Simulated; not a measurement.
# Tl8Br7Cl (Cl on 12 % of the Br sites, one arrangement): spectral function in the small cell's zone

Wanted: the spectral function A(k,E) of Tl8Br7Cl (Cl on 12 % of the Br sites, one arrangement) along the parent's path. Spin–orbit coupling is left out of the bands unless a step names it.

Method: DFT, PBE, plane-wave PAW, default files, scalar-relativistic.

The structure was built from a prototype and need not be the compound's stable phase.

### Step 1. Starting point

The structure is monoclinic, space group Cm (No. 8). The conventional cell has a = 8.802 Å, b = 19.760 Å, c = 6.587 Å, α = 90.00°, β = 109.52°, γ = 90.00°. Nearest to Tl lie 4 Br at 3.13 to 3.32 Å and 1 Cl at 3.32 Å. Tl has 4 Br at 3.13 to 3.32 Å and 1 Cl at 3.32 Å nearest. Tl has 5 Br at 3.13 to 3.32 Å nearest. Tl has 1 Cl at 3.13 Å and 4 Br at 3.32 Å nearest. Nearest to Br lie 5 Tl at 3.13 to 3.32 Å. It derives from TlBr. How the cell was made: substitutional alloy; site: Br; solute: Cl; fraction 0.125; sites picked by the rule 'random', which a small cell need not show; lattice typed at the start. Farther neighbours and most contacts between anions are not listed.

### Step 2. Relaxing the atoms

Atoms near a foreign or missing neighbour move off the ideal sites, so they are relaxed first.

input.yaml

```yaml
crystal:
  lattice:
    - [-2.2004954792, -6.2083640668, 0.0]
    - [8.8019819166, 0.0, 0.0]
    - [4.4009909583, 0.0, 9.8798441075]
  atoms:
    - { symbol: Tl, position: [0.2221313, 0.243032825, 0.125] }
    - { symbol: Tl, position: [0.2221313, 0.743032825, 0.125] }
    - { symbol: Tl, position: [0.2221313, 0.493032825, 0.625] }
    - { symbol: Tl, position: [0.2221313, 0.993032825, 0.625] }
    - { symbol: Tl, position: [0.7778687, 0.006967175, 0.375] }
    - { symbol: Tl, position: [0.7778687, 0.506967175, 0.375] }
    - { symbol: Tl, position: [0.7778687, 0.256967175, 0.875] }
    - { symbol: Tl, position: [0.7778687, 0.756967175, 0.875] }
    - { symbol: Br, position: [0.273486, 0.8808715, 0.375] }
    - { symbol: Cl, position: [0.273486, 0.3808715, 0.375] }
    - { symbol: Br, position: [0.273486, 0.1308715, 0.875] }
    - { symbol: Br, position: [0.273486, 0.6308715, 0.875] }
    - { symbol: Br, position: [0.726514, 0.3691285, 0.125] }
    - { symbol: Br, position: [0.726514, 0.8691285, 0.125] }
    - { symbol: Br, position: [0.726514, 0.6191285, 0.625] }
    - { symbol: Br, position: [0.726514, 0.1191285, 0.625] }
kpoints:
  mp_grid: { grid: [4, 4, 4] }
scf:
  occupations: { method: fermi_dirac, width: 0.02 }
  n_extra_bands: 13
hamiltonian:
  xc: pbe
  pseudopotentials: { kind: paw }
output:
  forces: true
relax:
  f_tol: 0.04
  max_steps: 40
```

On the command line:

```sh
$ dft run input.yaml --threads 8 --pin off --max-ram 12288MiB --backend cpu --events-out ev --progress --plain --runs-dir out
```

Numbers of over 12 decimals in the logs are rounded to 6 here.

Log:

```text
scf.n_extra_bands = 13 over 80 filled bands (N_el = 160.0): the run solves 93 bands
Engine: dft, x86_64-unknown-linux-gnu
Pseudopotentials: kind: paw
Pseudopotential: Tl, paw, valence charge 13, recommended cutoff 420 eV (normal), Tl.paw
Pseudopotential: Br, paw, valence charge 7, recommended cutoff 420 eV (normal), Br.paw
Pseudopotential: Cl, paw, valence charge 7, recommended cutoff 420 eV (normal), Cl.paw
Functional definition: PBE
  parameter kappa = 0.804
  parameter beta = 0.066725
  exchange = pbe_x(kappa = kappa, mu = beta*pi^2/3)
  correlation = pbe_c(beta = beta)
Crystal: 16 atoms, lattice volume = 539.893 Å³
Basis set: ecut = 420 eV, 10547 PW (Γ), exchange–correlation on 90×120×150 points (8 copies of the dense FFT grid, shifted against one another)
Bands: 93, of which v1, the nominal top of the filled ones, is band 80 counted from 1 (79 counted from 0)
Symmetry: 2 space group operations
Space group: Cm (ITA 8), of the structure as read, at distance tolerance 8.1e-5 Å
k-points: 24 of 64 (time reversal used)
Non-local potential: Tl, projectors of the file, l = 0: 2, l = 1: 2, l = 2: 2, l = 3: 1
Non-local potential: Br, projectors of the file, l = 0: 2, l = 1: 2, l = 2: 2
Non-local potential: Cl, projectors of the file, l = 0: 2, l = 1: 2, l = 2: 2
PAW form: soft (Blöchl's): semilocal exchange-correlation on the pseudo side does not see the compensation charge
PAW one-centre angular grid: Tl, 590 points (default); XC on 64 Gauss nodes
PAW one-centre angular grid: Br, 110 points (default); XC on 64 Gauss nodes
PAW one-centre angular grid: Cl, 110 points (default); XC on 64 Gauss nodes
Initial density: superposition of atomic densities (neutral atoms: chi_scale 0, normalization atom), corrected by the library's trained network
Initial wavefunctions: pseudopotential atomic-orbital guess
Functional: x = pbe(κ = 0.804, μ = 0.219515), c = pbe(β = 0.066725)
SCF iter   1: F=—  HF=-112128.903828 eV  |F-HF|=—  |Δ(HF+E_count)|=         —  Δρ=7.67e-4  dr2=1.06e-2  ethr=1.77e-3  ⟨swp⟩=7.8  Hψ=8369  notcnv=0  defer=1
preconditioner: auto → Resta (q_TF=auto, 2.228 Å⁻¹)  ε∞=4.3  [insulator: Δε(μ)=2.185 eV  Ē_g=11.122 eV  σ=0.020 eV  W_gap=1.00  n_scr=106 (ndim 8)  ℏωp=20.2 eV  f_vac=0.019  D(μ)=0.00/eV (n_scr^D=0)  ε∞_Penn≈4.3]
SCF iter   2: F=—  HF=-112128.890751 eV  |F-HF|=—  |Δ(HF+E_count)|=   1.31e-2  Δρ=3.41e-4  dr2=1.35e-3  ethr=6.60e-6  ⟨swp⟩=3.0  Hψ=4954  notcnv=0  defer=102
SCF iter   3: F=—  HF=-112128.891209 eV  |F-HF|=—  |Δ(HF+E_count)|=   4.57e-4  Δρ=1.50e-4  dr2=2.13e-4  ethr=8.44e-7  ⟨swp⟩=2.6  Hψ=3563  notcnv=0  defer=102
SCF iter   4: F=—  HF=-112128.891347 eV  |F-HF|=—  |Δ(HF+E_count)|=   1.39e-4  Δρ=3.55e-5  dr2=1.22e-5  ethr=1.33e-7  ⟨swp⟩=2.8  Hψ=4000  notcnv=0  defer=102
iter 5 did not close the SCF: its close was put off for the readings that it lacked (scf_convergence_deferred on its scf_iter line)
SCF iter   5: F=-112128.891356 eV  HF=-112128.891354 eV  |F-HF|=1.74e-6  |Δ(HF+E_count)|=   6.82e-6  Δρ=1.27e-5  dr2=1.10e-6  ethr=7.63e-9  ⟨swp⟩=2.8  Hψ=4018  notcnv=0  defer=102
SCF iter   6: F=-112128.891356 eV  HF=-112128.891356 eV  |F-HF|=1.20e-7  |Δ(HF+E_count)|=   1.96e-6  Δρ=3.52e-6  dr2=9.63e-8  ethr=6.89e-10  ⟨swp⟩=1.6  Hψ=6327  notcnv=0
SCF 1 converged in 6 iterations: F = -112128.891356 eV  dr2 = 9.63e-8
  greatest PAW one-centre occupation: 0.967 electrons in one spin orbital (limit 2), on the Tl atom at site 2 (counted from 0), in its partial waves of l = 2
relax step   1: F+E_penalty+E_count = -112128.89135626 eV  Δ(F+E_penalty+E_count) = +0.000e0 eV  max|allowed force component| = 1.851e-1 eV/Å  Δτ_max = 0.0000 Å  (6 SCF iters, dr2 threshold 4.00e-5 eV, accepted)
Initial density: handed on by an earlier stage of this run
Initial wavefunctions: those handed on with the density
iter 1 solved again at ethr=2.15e-5 eV; its pass at ethr=3.10e-3 eV (dr2=3.44e-2 eV) is discarded
SCF iter   1: F=—  HF=-112128.927632 eV  |F-HF|=—  |Δ(HF+E_count)|=         —  Δρ=1.88e-3  dr2=4.02e-2  ethr=2.15e-5  ⟨swp⟩=2.0  Hψ=6568  notcnv=0  defer=154
preconditioner: auto → Resta (q_TF=auto, 2.228 Å⁻¹)  ε∞=4.3  [insulator: Δε(μ)=2.200 eV  Ē_g=11.137 eV  σ=0.020 eV  W_gap=1.00  n_scr=106 (ndim 8)  ℏωp=20.2 eV  f_vac=0.020  D(μ)=0.00/eV (n_scr^D=0)  ε∞_Penn≈4.3]
SCF iter   2: F=—  HF=-112128.917607 eV  |F-HF|=—  |Δ(HF+E_count)|=   1.00e-2  Δρ=6.67e-4  dr2=3.60e-3  ethr=2.15e-5  ⟨swp⟩=2.8  Hψ=3889  notcnv=0  defer=154
SCF iter   3: F=—  HF=-112128.916738 eV  |F-HF|=—  |Δ(HF+E_count)|=   8.69e-4  Δρ=1.85e-4  dr2=1.85e-4  ethr=2.25e-6  ⟨swp⟩=2.2  Hψ=3814  notcnv=0  defer=154
SCF iter   4: F=—  HF=-112128.916933 eV  |F-HF|=—  |Δ(HF+E_count)|=   1.95e-4  Δρ=3.57e-5  dr2=1.31e-5  ethr=1.16e-7  ⟨swp⟩=2.0  Hψ=3718  notcnv=0  defer=154
SCF iter   5: F=-112128.916938 eV  HF=-112128.916937 eV  |F-HF|=6.72e-7  |Δ(HF+E_count)|=   3.64e-6  Δρ=1.26e-5  dr2=1.53e-6  ethr=1.34e-9  ⟨swp⟩=5.0  Hψ=8800  notcnv=0
SCF 2 converged in 5 iterations: F = -112128.916938 eV  dr2 = 1.53e-6
relax step   2: F+E_penalty+E_count = -112128.91693762 eV  Δ(F+E_penalty+E_count) = -2.558e-2 eV  max|allowed force component| = 1.008e-1 eV/Å  Δτ_max = 0.0567 Å  (5 SCF iters, dr2 threshold 2.14e-6 eV, accepted)
SCF iter   1: F=—  HF=-112128.929350 eV  |F-HF|=—  |Δ(HF+E_count)|=         —  Δρ=1.34e-3  dr2=2.00e-2  ethr=1.65e-4  ⟨swp⟩=4.5  Hψ=4573  notcnv=0  defer=154
preconditioner: auto → Resta (q_TF=auto, 2.228 Å⁻¹)  ε∞=4.3  [insulator: Δε(μ)=2.210 eV  Ē_g=11.148 eV  σ=0.020 eV  W_gap=1.00  n_scr=106 (ndim 8)  ℏωp=20.2 eV  f_vac=0.020  D(μ)=0.00/eV (n_scr^D=0)  ε∞_Penn≈4.3]
SCF iter   2: F=—  HF=-112128.924800 eV  |F-HF|=—  |Δ(HF+E_count)|=   4.55e-3  Δρ=5.35e-4  dr2=2.38e-3  ethr=1.25e-5  ⟨swp⟩=2.8  Hψ=4296  notcnv=0  defer=154
SCF iter   3: F=—  HF=-112128.924247 eV  |F-HF|=—  |Δ(HF+E_count)|=   5.53e-4  Δρ=1.37e-4  dr2=1.27e-4  ethr=1.49e-6  ⟨swp⟩=2.5  Hψ=3812  notcnv=0  defer=154
SCF iter   4: F=—  HF=-112128.924244 eV  |F-HF|=—  |Δ(HF+E_count)|=   3.24e-6  Δρ=4.89e-5  dr2=2.12e-5  ethr=7.97e-8  ⟨swp⟩=2.4  Hψ=4015  notcnv=0  defer=154
SCF iter   5: F=—  HF=-112128.924408 eV  |F-HF|=—  |Δ(HF+E_count)|=   1.64e-4  Δρ=1.16e-5  dr2=1.33e-6  ethr=1.33e-8  ⟨swp⟩=2.0  Hψ=3749  notcnv=0  defer=154
SCF iter   6: F=—  HF=-112128.924409 eV  |F-HF|=—  |Δ(HF+E_count)|=   1.06e-6  Δρ=3.82e-6  dr2=1.54e-7  ethr=8.31e-10  ⟨swp⟩=2.0  Hψ=3998  notcnv=0  defer=154
SCF iter   7: F=-112128.924409 eV  HF=-112128.924409 eV  |F-HF|=7.86e-9  |Δ(HF+E_count)|=   3.80e-8  Δρ=1.10e-6  dr2=1.16e-8  ethr=6.25e-11  ⟨swp⟩=4.4  Hψ=7907  notcnv=0
SCF 3 converged in 7 iterations: F = -112128.924409 eV  dr2 = 1.16e-8
  greatest PAW one-centre occupation: 0.967 electrons in one spin orbital (limit 2), on the Tl atom at site 1 (counted from 0), in its partial waves of l = 2
relax step   3: F+E_penalty+E_count = -112128.92440892 eV  Δ(F+E_penalty+E_count) = -7.471e-3 eV  max|allowed force component| = 1.456e-2 eV/Å  Δτ_max = 0.0543 Å  (7 SCF iters, accepted)
SCF converged after 7 iterations
Free energy (F): -112128.924409 eV
Harris-Foulkes:  -112128.924409 eV  (|F-HF|=7.86e-9)
Internal energy: -112128.924409 eV  (E = F + TS)
E sigma→0 (E₀):  -112128.924409 eV
Fermi energy:    5.395860 eV
--- Per-component energies (eV) ---
  E_band       = -461.094123
  E_kinetic    = 3745.569649
  E_local      = -10442.233854  (includes V_loc(G=0)·N_el)
  E_nonlocal   = 3063.087700
  E_hartree    = 3694.197201
  E_xc         = -3806.604515
  E_vxc        = -1983.368127  (∫ρ·V_xc dr)
  E_paw        = -97681.959840  (= ΣΔE_a)
  E_vpaw       = -2232.544460  (= ΣTr[D̂ρ^β])
  E_aug_tail   = 0.000358  (compensation charges beyond the density's cutoff)
  E_ewald      = -10700.981109
  E_smearing   = -0.000000  (= −TS)
  E_closure    = -0.000000  (closes the sum)
  Σ components = -112128.924409   (vs F -112128.924409, Δ=0.00e0)
--- Forces (eV/Å), atoms counted from 1 ---
  atom   1  Tl    -0.00669700     0.00190479    -0.00948940
  atom   2  Tl     0.00616941     0.00870649    -0.00038449
  atom   3  Tl     0.00616941     0.00870649     0.00038449
  atom   4  Tl    -0.00669700     0.00190479     0.00948940
  atom   5  Tl    -0.01030419     0.01159177    -0.00000000
  atom   6  Tl     0.01064212    -0.00232572     0.00000000
  atom   7  Tl     0.00002902     0.00024628     0.00327982
  atom   8  Tl     0.00002902     0.00024628    -0.00327982
  atom   9  Br     0.00461689    -0.01455664     0.00000000
  atom  10  Cl    -0.00376198    -0.00915335     0.00000000
  atom  11  Br     0.00004501     0.00316194     0.00027905
  atom  12  Br     0.00004501     0.00316194    -0.00027905
  atom  13  Br    -0.00330340    -0.00881867    -0.00161669
  atom  14  Br     0.00316196     0.00201722     0.00432628
  atom  15  Br     0.00316196     0.00201722    -0.00432628
  atom  16  Br    -0.00330340    -0.00881867     0.00161669
  max |Σ_I F_I| component: 7.83e-6 eV/Å
--- Relaxed structure (3 steps of the walk, 3 accepted, 0 SCFs on fresh bases) ---
  F+E_penalty+E_count = -112128.92440892 eV   max|allowed force component| = 1.456e-2 eV/Å
  atoms:
    - { symbol: Tl, position: [0.226436, 0.248313, 0.129247] }
    - { symbol: Tl, position: [0.226761, 0.735266, 0.129900] }
    - { symbol: Tl, position: [0.226761, 0.490166, 0.620100] }
    - { symbol: Tl, position: [0.226436, 1.002560, 0.620753] }
    - { symbol: Tl, position: [0.776048, 0.00700205, 0.375] }
    - { symbol: Tl, position: [0.760453, 0.502480, 0.375] }
    - { symbol: Tl, position: [0.774830, 0.256020, 0.875476] }
    - { symbol: Tl, position: [0.774830, 0.756496, 0.874524] }
    - { symbol: Br, position: [0.270257, 0.879713, 0.375] }
    - { symbol: Cl, position: [0.276674, 0.381635, 0.375] }
    - { symbol: Br, position: [0.267894, 0.126916, 0.880000] }
    - { symbol: Br, position: [0.267894, 0.631915, 0.870000] }
    - { symbol: Br, position: [0.730394, 0.370291, 0.125470] }
    - { symbol: Br, position: [0.731970, 0.869916, 0.125633] }
    - { symbol: Br, position: [0.731970, 0.620549, 0.624367] }
    - { symbol: Br, position: [0.730394, 0.120761, 0.624530] }
```

Wall time 19 s (8 threads of INTEL XEON PLATINUM 8581C at 2.10GHz (Emerald Rapids), shared host); peak memory 2.4 GiB; 2.2 min of CPU time.

The steps of the relaxation:

```
step  energy less that of the first step (eV)  largest force component (eV/Å)
   1                                   0.0000                          0.1851
   2                                  -0.0256                          0.1008
   3                                  -0.0331                          0.0146
```

Forces are held to the 2 operations that the run works with; a distortion that breaks them can't arise in this run.

The atoms that moved most (Å):

```
atom      dx      dy      dz  length
 Tl6  -0.001   0.108   0.000   0.108
 Tl3  -0.057  -0.029  -0.048   0.080
 Tl2  -0.057  -0.029   0.048   0.080
 Tl1   0.056  -0.027   0.042   0.075
 Tl4   0.056  -0.027  -0.042   0.075
Br12  -0.001   0.035  -0.049   0.060
Br11  -0.001   0.035   0.049   0.060
Br14  -0.002  -0.034   0.006   0.035
```

Numbers from this step:

| Property | Result |
| --- | --- |
| free energy | -112128.9244 eV |
| Fermi energy | 5.396 eV |
| gap by band count | 2.208 eV |
| symmetry operations | 2 |

The relaxation ends 2.1 meV an atom lower, with a largest force component of 0.015 eV/Å.

(Part 1 of 3 ends here.)

[Logs are printed without paths, hosts, clocks, repeated set-up lines and the standing remarks that a program may print on its own settings, such as how far it seeks lower states.]

[Hosts, paths, dates, database ids (printed as entryN), source tags and the programs' standing remarks are cut or masked in the printed files.]

[Maps of the electrostatic potential energy from the program leave out the sawtooth potential of an applied field or a dipole correction, so their vacuum need not be flat; work functions include it.]
